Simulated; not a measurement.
Entries from a set of simulations; values are calculated unless marked as measured.

```
! title: Lattice dynamics of Sn2Os (built on the sites of a database entry of FeSi2)
! method: DFT PBEsol, scalar-relativistic, plane waves, PAW
! program: unnamed code
! settings of one run: cutoff 420 eV, 16×16×8 k-mesh, 4×4×2 q-mesh, Methfessel-Paxton occupations, smearing width 0.2 eV
! cost: 5 runs, 9.7 min in all on 8 threads of Intel Xeon Platinum 8488C (Sapphire Rapids), shared host (the runs of this entry)
! notes: The structure was built from a prototype and need not be the compound’s stable phase. The program’s warnings: phonon interpolation lacks quadrupole term. With no gap, or one that is small against the smearing, the frequencies hang on the k mesh and the smearing, most of all near Kohn anomalies. Spin-orbit coupling is left out, which can matter for the heavy elements here. The starting cell was built on a prototype and not taken from a measurement, so the phase need not exist. These are harmonic frequencies at zero temperature: anharmonic shifts, linewidths and thermal expansion are left out.
! space group after relaxation (within 0.01 Å): P4/mmm
! volume per atom: 20.6 Å³
! electronic character: no gap on this mesh
! highest optical mode at the zone centre (no LO-TO term): 221 cm⁻¹
! lowest optical zone-centre mode: 87.6 cm⁻¹
! lowest mode on the q mesh (acoustic modes at Γ apart): 23.1 cm⁻¹
! highest frequency on the path or at a solved wavevector: 221 cm⁻¹
! zero-point energy per atom: 23.3 meV
! heat capacity at 300 K: 24.1 J/(mol atoms K)
! vibrational entropy at 300 K: 40.0 J/(mol atoms K)
! Debye temperature (second moment): 247 K
! imaginary modes on the 4×4×2 q mesh: none
CELL_PARAMETERS angstrom
3.17270 0.00000 0.00000
0.00000 3.17270 0.00000
0.00000 0.00000 6.14247
ATOMIC_POSITIONS crystal
Os 0.00000 0.00000 0.00000
Sn 0.50000 0.50000 0.26749
Sn 0.50000 0.50000 0.73251
```

[Logs are printed without paths, hosts, clocks, repeated set-up lines and the standing remarks that a program may print on its own settings, such as how far it seeks lower states.]

[Hosts, paths, dates, database ids (printed as entryN), source tags and the programs' standing remarks are cut or masked in the printed files.]
